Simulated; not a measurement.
**Simulated STM of Co monolayer on Ta(110), started antiferromagnetic**

Wanted: filled- and empty-state images of Co monolayer on Ta(110), started antiferromagnetic.

Main program and level: unnamed code; plane-wave DFT, PBE, built-in PAW, in the first sound run; inputs show where later runs differ.

In doubt: warnings of the run leave room for a lower electronic state, so energies may not be the lowest and differences between runs may mislead.

### 1. Set-up

The cell holds 10 atoms: 8 Ta and 2 Co. Its edges and angles: a = 4.681 Å, b = 3.310 Å, c = 25.999 Å, α = 90.0°, β = 90.0°, γ = 90.0°. Vacuum lies along c.

### 2. Relaxation

The structure is relaxed first, because levels and dipoles at a surface follow the positions of the outer atoms.

File input.yaml:

```yaml
crystal:
  lattice:
    - [4.6810468915, 0.0, 0.0]
    - [0.0, 3.31, 0.0]
    - [0.0, 0.0, 25.9986242596]
  atoms:
    - { symbol: Ta, position: [0.0, 0.0, 0.3269403763] }
    - { symbol: Ta, position: [0.5, 0.5, 0.3269403763] }
    - { symbol: Ta, position: [0.0, 0.5, 0.4169652724] }
    - { symbol: Ta, position: [0.5, 0.0, 0.4169652724] }
    - { symbol: Ta, position: [0.0, 0.0, 0.5069901684] }
    - { symbol: Ta, position: [0.5, 0.5, 0.5069901684] }
    - { symbol: Ta, position: [0.0, 0.5, 0.5970150644] }
    - { symbol: Ta, position: [0.5, 0.0, 0.5970150644] }
    - { symbol: Co, position: [0.0, 0.0, 0.6730596237], spin: 3.0 }
    - { symbol: Co, position: [0.5, 0.5, 0.6730596237], spin: -3.0 }
magnetization:
  spin_polarized: true
kpoints:
  mp_grid: { grid: [6, 8, 1] }
hamiltonian:
  xc: pbe
scf:
  occupations: { method: fermi_dirac, width: 0.1 }
  convergence: { dr2_threshold: 1.0e-08 }
efield:
  axis: 3
  dipole_correction: true
  ramp_position: 0.97
  ramp_width: 0.06
relax:
  f_tol: 0.015
  max_steps: 90
  constraints: [{ sites: [0, 1, 2, 3] }]
output:
  write_potential: true
  write_density: true
  volumetric_format: npy
```

The run is started by

```
dft run input.yaml --threads 4 --pin off --max-ram 6144MiB --backend cpu --events-out ev --progress --plain --runs-dir out
```

Numbers of over 12 decimals in the logs are rounded to 6 here.

The program printed:

```text
Engine: dft, x86_64-unknown-linux-gnu
Pseudopotentials: kind: paw
Pseudopotential: Ta, paw, valence charge 13, recommended cutoff 420 eV (normal), Ta.paw
Pseudopotential: Co, paw, valence charge 17, recommended cutoff 420 eV (normal), Co.paw
Functional definition: PBE
  parameter kappa = 0.804
  parameter beta = 0.066725
  exchange = pbe_x(kappa = kappa, mu = beta*pi^2/3)
  correlation = pbe_c(beta = beta)
Crystal: 10 atoms, lattice volume = 402.830 Å³
Basis set: ecut = 420 eV, 7931 PW (Γ), exchange–correlation on 64×48×360 points (8 copies of the dense FFT grid, shifted against one another)
Bands: 87, of which v1, the nominal top of the filled ones, is band 69 counted from 1 (68 counted from 0)
Symmetry: 4 space group operations
k-points: 20 of 48
Non-local potential: Ta, projectors of the file, l = 0: 3, l = 1: 2, l = 2: 2, l = 3: 1
Non-local potential: Co, projectors of the file, l = 0: 3, l = 1: 2, l = 2: 3, l = 3: 1
PAW form: soft (Blöchl's): semilocal exchange-correlation on the pseudo side does not see the compensation charge
PAW one-centre angular grid: Ta, 590 points (default); XC on 64 Gauss nodes
PAW one-centre angular grid: Co, 590 points (default); XC on 64 Gauss nodes
Initial density: superposition of atomic densities (neutral atoms: chi_scale 0, normalization atom)
Starting moments: Σ|m| = 6 μB on 2 of 10 sites
Initial wavefunctions: pseudopotential atomic-orbital guess
Functional: x = pbe(κ = 0.804, μ = 0.219515), c = pbe(β = 0.066725)
SCF iter   1: F=—  HF=-89709.613671 eV  |F-HF|=—  |Δ(HF+E_count)|=         —  Δρ=2.45e-2 (↑2.45e-2 ↓2.45e-2)  dr2=1.06e2  dr2_m=2.67e-1  M=-0.000 μB ∫|m|=5.636 μB  β_m=0.30  ethr=3.10e-3  p=0.000 e·Å  D=2.27e-7 V/Å  ΔV_dip=-0.00 eV  dr2_dipole=5.01e-1  V_vac-E_F(+/−)=7.46/7.46 eV  ⟨swp⟩=8.5  Hψ=16345  notcnv=0  defer=4
Mixer restart at iter 1: flushing history
efield: sawtooth ramp at fractional position 0.9700 (set: `efield.ramp_position`, or a place that a band, a saddle search or an elastic batch's reference lends), width 0.0600; the density the first Hamiltonian is built on has a dipole p = 0.000 e·Å; the dipole correction subtracts the counter field D = 2.27e-7 V/Å, which shifts the + side's vacuum level by -0.00 eV against the − side's; the planar-averaged density in the ramp window peaks in size at 7.7e-6 e/Å³
preconditioner: auto → LDOS  [metal: Δε(μ)=0.027 eV  Ē_g=4.704 eV  σ=0.100 eV  W_gap=0.07  n_scr=70 (ndim 8)  ℏωp=14.1 eV  f_vac=0.503  D(μ)=11.97/eV (n_scr^D=70)]
spin=Collinear: LDOS preconditioning applied to the charge; magnetization (m = ρ↑ − ρ↓) channel mixes plain (no charge-response kernel on spin).
SCF iter   2: F=—  HF=-89706.126785 eV  |F-HF|=—  |Δ(HF+E_count)|=    3.49e0  Δρ=1.96e-2 (↑1.96e-2 ↓1.96e-2)  dr2=4.24e1  dr2_m=4.54e-1  M=0.000 μB ∫|m|=5.416 μB  β_m=0.54  ethr=3.10e-3  p=0.031 e·Å  D=1.38e-2 V/Å  ΔV_dip=-0.36 eV  dr2_dipole=6.86e-2  V_vac-E_F(+/−)=5.99/6.35 eV  ⟨swp⟩=3.2  Hψ=6034  notcnv=0  defer=82
density mixer auto → msr1: a metal under ldos (density of states about μ 2.22 of a free-electron gas's, 70 screened modes)
SCF iter   3: F=—  HF=-89705.113168 eV  |F-HF|=—  |Δ(HF+E_count)|=    1.01e0  Δρ=1.43e-2 (↑1.43e-2 ↓1.43e-2)  dr2=3.33e0  dr2_m=6.88e-1  M=-0.000 μB ∫|m|=4.642 μB  β_m=0.77  ethr=3.10e-3  p=0.062 e·Å  D=2.76e-2 V/Å  ΔV_dip=-0.72 eV  dr2_dipole=1.19e-2  V_vac-E_F(+/−)=3.56/4.27 eV  ⟨swp⟩=5.7  Hψ=8302  notcnv=0  defer=75
SCF iter   4: F=—  HF=-89705.514095 eV  |F-HF|=—  |Δ(HF+E_count)|=   4.01e-1  Δρ=8.58e-3 (↑8.58e-3 ↓8.52e-3)  dr2=9.08e-1  dr2_m=2.10e-1  M=-0.000 μB ∫|m|=4.374 μB  β_m=0.89  ethr=2.41e-3  p=0.071 e·Å  D=3.20e-2 V/Å  ΔV_dip=-0.83 eV  dr2_dipole=3.50e-3  V_vac-E_F(+/−)=4.32/5.15 eV  ⟨swp⟩=4.3  Hψ=5043  notcnv=0  defer=66
SCF iter   5: F=—  HF=-89705.650037 eV  |F-HF|=—  |Δ(HF+E_count)|=   1.36e-1  Δρ=2.79e-3 (↑2.74e-3 ↓2.79e-3)  dr2=8.72e-1  dr2_m=1.58e-2  M=-0.001 μB ∫|m|=3.764 μB  β_m=0.94  ethr=6.58e-4  p=0.067 e·Å  D=3.01e-2 V/Å  ΔV_dip=-0.78 eV  dr2_dipole=2.88e-3  V_vac-E_F(+/−)=4.46/5.24 eV  ⟨swp⟩=3.0  Hψ=5309  notcnv=0  defer=72
SCF iter   6: F=—  HF=-89705.660889 eV  |F-HF|=—  |Δ(HF+E_count)|=   1.09e-2  Δρ=3.57e-3 (↑3.57e-3 ↓3.54e-3)  dr2=2.17e-1  dr2_m=2.85e-3  M=-0.001 μB ∫|m|=3.446 μB  β_m=0.75  ethr=6.32e-4  p=0.075 e·Å  D=3.39e-2 V/Å  ΔV_dip=-0.88 eV  dr2_dipole=5.56e-2  V_vac-E_F(+/−)=3.92/4.81 eV  ⟨swp⟩=3.2  Hψ=5394  notcnv=0  defer=87
SCF iter   7: F=—  HF=-89705.632852 eV  |F-HF|=—  |Δ(HF+E_count)|=         —  Δρ=8.78e-4 (↑8.78e-4 ↓8.55e-4)  dr2=3.63e-2  dr2_m=1.18e-3  M=-0.001 μB ∫|m|=3.369 μB  β_m=0.75  ethr=1.58e-4  p=0.067 e·Å  D=3.02e-2 V/Å  ΔV_dip=-0.78 eV  dr2_dipole=8.08e-4  V_vac-E_F(+/−)=3.97/4.76 eV  ⟨swp⟩=2.4  Hψ=5431  notcnv=0  defer=79
SCF iter   8: F=—  HF=-89705.632611 eV  |F-HF|=—  |Δ(HF+E_count)|=   2.41e-4  Δρ=2.90e-4 (↑2.90e-4 ↓2.90e-4)  dr2=2.15e-3  dr2_m=1.12e-4  M=-0.001 μB ∫|m|=3.346 μB  β_m=0.85  ethr=2.63e-5  p=0.066 e·Å  D=2.96e-2 V/Å  ΔV_dip=-0.77 eV  dr2_dipole=1.73e-4  V_vac-E_F(+/−)=4.01/4.78 eV  ⟨swp⟩=1.9  Hψ=4257  notcnv=0  defer=77
SCF iter   9: F=—  HF=-89705.632840 eV  |F-HF|=—  |Δ(HF+E_count)|=   2.29e-4  Δρ=2.75e-4 (↑2.75e-4 ↓2.53e-4)  dr2=1.25e-3  dr2_m=1.63e-4  M=-0.000 μB ∫|m|=3.339 μB  β_m=0.79  ethr=1.56e-6  p=0.065 e·Å  D=2.93e-2 V/Å  ΔV_dip=-0.76 eV  dr2_dipole=2.15e-5  V_vac-E_F(+/−)=4.02/4.78 eV  ⟨swp⟩=2.7  Hψ=6397  notcnv=0  defer=76
SCF iter  10: F=—  HF=-89705.632821 eV  |F-HF|=—  |Δ(HF+E_count)|=   1.94e-5  Δρ=8.16e-5 (↑8.16e-5 ↓7.77e-5)  dr2=7.15e-5  dr2_m=5.33e-6  M=-0.000 μB ∫|m|=3.323 μB  β_m=0.85  ethr=9.05e-7  p=0.064 e·Å  D=2.89e-2 V/Å  ΔV_dip=-0.75 eV  dr2_dipole=3.22e-6  V_vac-E_F(+/−)=4.02/4.77 eV  ⟨swp⟩=2.0  Hψ=4011  notcnv=0  defer=76
SCF iter  11: F=—  HF=-89705.632819 eV  |F-HF|=—  |Δ(HF+E_count)|=   1.28e-6  Δρ=3.57e-5 (↑3.57e-5 ↓2.69e-5)  dr2=7.49e-6  dr2_m=2.55e-6  M=-0.000 μB ∫|m|=3.321 μB  β_m=0.84  ethr=5.18e-8  p=0.064 e·Å  D=2.89e-2 V/Å  ΔV_dip=-0.75 eV  dr2_dipole=1.03e-6  V_vac-E_F(+/−)=4.02/4.77 eV  ⟨swp⟩=2.5  Hψ=6237  notcnv=0  defer=76
SCF iter  12: F=—  HF=-89705.632822 eV  |F-HF|=—  |Δ(HF+E_count)|=   2.47e-6  Δρ=2.21e-5 (↑1.74e-5 ↓2.21e-5)  dr2=2.28e-6  dr2_m=1.31e-6  M=-0.000 μB ∫|m|=3.320 μB  β_m=0.85  ethr=5.43e-9  p=0.064 e·Å  D=2.88e-2 V/Å  ΔV_dip=-0.75 eV  dr2_dipole=5.79e-7  V_vac-E_F(+/−)=4.01/4.76 eV  ⟨swp⟩=2.4  Hψ=6308  notcnv=0  defer=76
[...]
SCF iter   4: F=—  HF=-89705.825560 eV  |F-HF|=—  |Δ(HF+E_count)|=   3.10e-6  Δρ=1.19e-5 (↑1.19e-5 ↓1.18e-5)  dr2=2.47e-6  dr2_m=1.62e-7  M=0.000 μB ∫|m|=2.860 μB  β_m=0.55  ethr=4.44e-8  p=0.062 e·Å  D=2.80e-2 V/Å  ΔV_dip=-0.73 eV  dr2_dipole=3.47e-7  V_vac-E_F(+/−)=4.04/4.77 eV  ⟨swp⟩=2.5  Hψ=4853  notcnv=0  defer=78
SCF iter   5: F=—  HF=-89705.825560 eV  |F-HF|=—  |Δ(HF+E_count)|=   1.11e-7  Δρ=5.80e-6 (↑5.79e-6 ↓5.80e-6)  dr2=1.15e-6  dr2_m=5.71e-8  M=0.000 μB ∫|m|=2.860 μB  β_m=0.70  ethr=1.79e-9  p=0.062 e·Å  D=2.80e-2 V/Å  ΔV_dip=-0.73 eV  dr2_dipole=5.38e-7  V_vac-E_F(+/−)=4.04/4.77 eV  ⟨swp⟩=3.3  Hψ=6614  notcnv=0  defer=78
SCF iter   6: F=—  HF=-89705.825560 eV  |F-HF|=—  |Δ(HF+E_count)|=   5.60e-7  Δρ=3.90e-6 (↑3.89e-6 ↓3.90e-6)  dr2=3.90e-7  dr2_m=4.04e-8  M=0.000 μB ∫|m|=2.860 μB  β_m=0.85  ethr=8.31e-10  p=0.062 e·Å  D=2.80e-2 V/Å  ΔV_dip=-0.73 eV  dr2_dipole=1.75e-7  V_vac-E_F(+/−)=4.04/4.77 eV  ⟨swp⟩=2.0  Hψ=4326  notcnv=0  defer=78
SCF iter   7: F=—  HF=-89705.825560 eV  |F-HF|=—  |Δ(HF+E_count)|=   2.74e-8  Δρ=3.28e-6 (↑3.27e-6 ↓3.28e-6)  dr2=1.72e-7  dr2_m=2.56e-8  M=0.000 μB ∫|m|=2.859 μB  β_m=0.93  ethr=2.83e-10  p=0.062 e·Å  D=2.80e-2 V/Å  ΔV_dip=-0.73 eV  dr2_dipole=7.78e-8  V_vac-E_F(+/−)=4.04/4.77 eV  ⟨swp⟩=2.0  Hψ=4206  notcnv=0  defer=78
SCF iter   8: F=—  HF=-89705.825561 eV  |F-HF|=—  |Δ(HF+E_count)|=   1.87e-7  Δρ=1.78e-6 (↑1.78e-6 ↓1.76e-6)  dr2=6.88e-8  dr2_m=2.40e-9  M=0.000 μB ∫|m|=2.859 μB  β_m=0.77  ethr=1.25e-10  p=0.062 e·Å  D=2.80e-2 V/Å  ΔV_dip=-0.73 eV  dr2_dipole=1.09e-11  V_vac-E_F(+/−)=4.04/4.77 eV  ⟨swp⟩=2.3  Hψ=6403  notcnv=0  defer=78
SCF iter   9: F=—  HF=-89705.825561 eV  |F-HF|=—  |Δ(HF+E_count)|=   8.24e-9  Δρ=1.15e-6 (↑1.13e-6 ↓1.15e-6)  dr2=1.06e-8  dr2_m=1.77e-9  M=0.000 μB ∫|m|=2.859 μB  β_m=0.62  ethr=4.98e-11  p=0.062 e·Å  D=2.80e-2 V/Å  ΔV_dip=-0.73 eV  dr2_dipole=7.55e-10  V_vac-E_F(+/−)=4.04/4.77 eV  ⟨swp⟩=2.2  Hψ=6252  notcnv=0  defer=78
SCF iter  10: F=-89705.825561 eV  HF=-89705.825561 eV  |F-HF|=4.54e-9  |Δ(HF+E_count)|=   2.46e-9  Δρ=4.52e-7 (↑4.52e-7 ↓3.45e-7)  dr2=5.53e-9  dr2_m=3.79e-10  M=0.000 μB ∫|m|=2.859 μB  ethr=7.25e-12  p=0.062 e·Å  D=2.80e-2 V/Å  ΔV_dip=-0.73 eV  dr2_dipole=2.30e-9  V_vac-E_F(+/−)=4.04/4.77 eV  ⟨swp⟩=7.2  Hψ=21531  notcnv=0
SCF 5 converged in 10 iterations: F = -89705.825561 eV  dr2 = 5.53e-9
  greatest PAW one-centre occupation: 1.002 electrons in one spin orbital (limit 2), on the Co atom at site 8 (counted from 0), in its partial waves of l = 1
relax step   5: F+E_penalty+E_count = -89705.82556055 eV  Δ(F+E_penalty+E_count) = -1.148e-4 eV  max|allowed force component| = 1.861e-3 eV/Å  Δτ_max = 0.0053 Å  (10 SCF iters, accepted)
NSCF: frozen V_eff on 20 k-points
the band table was solved once a step of the walk had ended and its energy, with any forces and stress, was formed, with the checks that follow a solve (18003 applications of the Hamiltonian). They found nothing against the state; the energy, forces and stress were not computed again (output.eigenvalues in the input reference)
WARN: The output density's exchange-correlation potential varies sharply where the density is thin. Do not read a vacuum level from v_tot or v_xc, or from such a field of the output density. On a cell that repeats whose density bears no net charge and no dipole along the vacuum's axis use v_es (v_loc + v_h of the components); under efield.dipole_correction with no amplitude use v_es + v_field, which holds any externa [...]
WARN: an SCF from ferromagnetic starting moments (0.00, 0.00, 0.00, 0.00, 0.00, 0.00, 0.00, 0.00, -3.00, -3.00 Bohr magnetons, atom by atom) was not made, by what the run has read of turns of its moments that order reads lower: the deck asks for what bars it, or types moments that do (magnetization.spin_polarized, in the input reference, names some of the keys), or the run goes by scf.lower_state_search: light, the default, which as a rule tries one only behind a close that has lost an order of both signs, or on which an open d or half-filled 4f shell of a PAW file has lost a moment that was set nearer to Hund's than to what is left; [rest of the remark cut]
SCF converged after 10 iterations
Magnetization: 0.0000 μB (69.0000 up, 69.0000 down)
Absolute magnetization: 2.8606 μB (∫|ρ↑−ρ↓|, with the PAW one-centre terms)
Spin contamination: 0.9817 ħ² per cell (⟨S²⟩ above its minimum at these occupations)
Per-site moments (μB) at R_I (Å): [(-0.00476781, 1.182449), (0.00476785, 1.182449), (0.00944062, 1.179200), (-0.00944058, 1.179200), (-0.00120958, 1.179200), (0.00120967, 1.179200), (-0.085195, 1.008447), (0.085194, 1.008447), (1.132435, 1.008447), (-1.132432, 1.008447)]
Free energy (F): -89705.825561 eV
Harris-Foulkes:  -89705.825561 eV  (|F-HF|=4.54e-9)
Internal energy: -89705.375764 eV  (E = F + TS)
E sigma→0 (E₀):  -89705.600662 eV
Entropy (-TS):   -0.449797 eV (-44.980 meV/atom)
Fermi energy:    5.254982 eV
Dipole field:    D = 0.028046 V/Å  (p = 0.062434 e·Å, saw-weighted, corrected)
Work function:   Φ+ = 4.0429 eV   Φ− = 4.7721 eV
Levels:          The Fermi level and band energies are counted from a zero that moves with the ramp; work functions are not
--- Per-component energies (eV) ---
  E_band       = -3168.455013
  E_kinetic    = 3824.477130
  E_local      = -166901.557330  (includes V_loc(G=0)·N_el)
  E_nonlocal   = 1038.059424
  E_hartree    = 81399.036642
  E_xc         = -2056.615062
  E_vxc        = -2030.380625  (∫ρ·V_xc dr)
  E_paw        = -70211.249304  (= ΣΔE_a)
  E_vpaw       = -1895.855049  (= ΣTr[D̂ρ^β])
  E_aug_tail   = 0.001264  (compensation charges beyond the density's cutoff)
  E_efield     = 0.000876  (sawtooth field / dipole correction)
  E_vefield    = -1.277327  (∫n·V_field dr)
  E_ewald      = 63202.470598
  E_smearing   = -0.449797  (= −TS)
  E_closure    = -0.000000  (closes the sum)
  Σ components = -89705.825561   (vs F -89705.825561, Δ=0.00e0)
--- Forces (eV/Å), atoms counted from 1 ---
  atom   1  Ta     0.00000000     0.00000000     0.41735528
  atom   2  Ta     0.00000000     0.00000000     0.41735630
  atom   3  Ta     0.00000000     0.00000000    -0.41596912
  atom   4  Ta     0.00000000     0.00000000    -0.41597171
  atom   5  Ta     0.00000000     0.00000000    -0.00186149
  atom   6  Ta     0.00000000     0.00000000    -0.00185721
  atom   7  Ta     0.00000000     0.00000000     0.00045812
  atom   8  Ta     0.00000000     0.00000000     0.00046615
  atom   9  Co     0.00000000     0.00000000    -0.00000681
  atom  10  Co     0.00000000     0.00000000     0.00000054
  max |Σ_I F_I| component: 3.00e-5 eV/Å
--- Band table (eV; the first three rows and the last of 40) ---
  k-point 0 ↑: bands = [... 65 lower, 5.0890, 5.4254, 5.5605, 5.6941, 5.7585, 5.8365, 6.0159, 6.1654, ... 14 higher]
  k-point 1 ↑: bands = [... 65 lower, 5.0393, 5.2278, 5.2487, 5.3686, 5.6411, 5.6429, 5.9069, 6.2746, ... 14 higher]
  k-point 2 ↑: bands = [... 65 lower, 4.7496, 4.7754, 5.0172, 5.1087, 5.2291, 5.5588, 5.6409, 5.7848, ... 14 higher]
  k-point 19 ↓: bands = [... 65 lower, 5.0373, 5.0751, 5.3629, 5.3979, 5.4918, 5.8400, 5.8624, 6.3889, ... 14 higher]
--- Relaxed structure (5 steps of the walk, 4 accepted, 0 SCFs on fresh bases) ---
  F+E_penalty+E_count = -89705.82556055 eV   max|allowed force component| = 1.861e-3 eV/Å
  atoms:
    - { symbol: Ta, position: [0.0, 0.0, 0.326940] }
    - { symbol: Ta, position: [0.5, 0.5, 0.326940] }
    - { symbol: Ta, position: [0.0, 0.5, 0.4169652724] }
    - { symbol: Ta, position: [0.5, 0.0, 0.4169652724] }
    - { symbol: Ta, position: [0.0, 0.0, 0.506619] }
    - { symbol: Ta, position: [0.5, 0.5, 0.506619] }
    - { symbol: Ta, position: [0.0, 0.5, 0.598124] }
    - { symbol: Ta, position: [0.5, 0.0, 0.598124] }
    - { symbol: Co, position: [0.0, 0.0, 0.667334] }
    - { symbol: Co, position: [0.5, 0.5, 0.667333] }
```

Elapsed: 3 min, on 4 threads of Intel Xeon Platinum 8488C (Sapphire Rapids), shared host; peak memory 1.7 GiB.

The steps of the relaxation:

| step | energy less that of the first step (eV) | largest force component (eV/Å) |
| --- | --- | --- |
| 1 | 0.0000 | 1.0893 |
| 2 | -0.1816 | 0.2641 |
| 3 | -0.1807 | 0.2462 |
| 4 | -0.1926 | 0.0242 |
| 5 | -0.1927 | 0.0019 |

Relaxation step 3 was tried and not accepted.

Forces are held to the 4 operations that the run works with; a distortion that breaks them can't arise in this run.

The atoms that moved most (Å):

| atom | dx | dy | dz | length |
| --- | --- | --- | --- | --- |
| Co10 | 0.000 | 0.000 | -0.149 | 0.149 |
| Co9 | 0.000 | 0.000 | -0.149 | 0.149 |
| Ta7 | 0.000 | 0.000 | 0.029 | 0.029 |
| Ta8 | 0.000 | 0.000 | 0.029 | 0.029 |
| Ta6 | 0.000 | 0.000 | -0.010 | 0.010 |
| Ta5 | 0.000 | 0.000 | -0.010 | 0.010 |

This step gave:

```
energy at zero smearing        : -89705.6007 eV
work function, upper face      : 4.043 eV
work function, lower face      : 4.772 eV
dipole along the normal        : 0.06243 e·Å
step between the vacuum levels : -0.7291 eV
```

Site moment by atom:

| atom | site moment (μB) |
| --- | --- |
| Ta1 | 0.00 |
| Ta2 | 0.00 |
| Ta3 | 0.01 |
| Ta4 | -0.01 |
| Ta5 | 0.00 |
| Ta6 | 0.00 |
| Ta7 | -0.09 |
| Ta8 | 0.09 |
| Co9 | 1.13 |
| Co10 | -1.13 |

The relaxation took 5 steps and lowered the energy by 0.19 eV; the largest force on the free atoms ends at 0.0019 eV/Å.

The work function of the upper face is 4.04 eV.

(Continued in part 2 of 4.)

[Logs are printed without paths, hosts, clocks, repeated set-up lines and the standing remarks that a program may print on its own settings, such as how far it seeks lower states.]

[Hosts, paths, dates, database ids (printed as entryN), source tags and the programs' standing remarks are cut or masked in the printed files.]
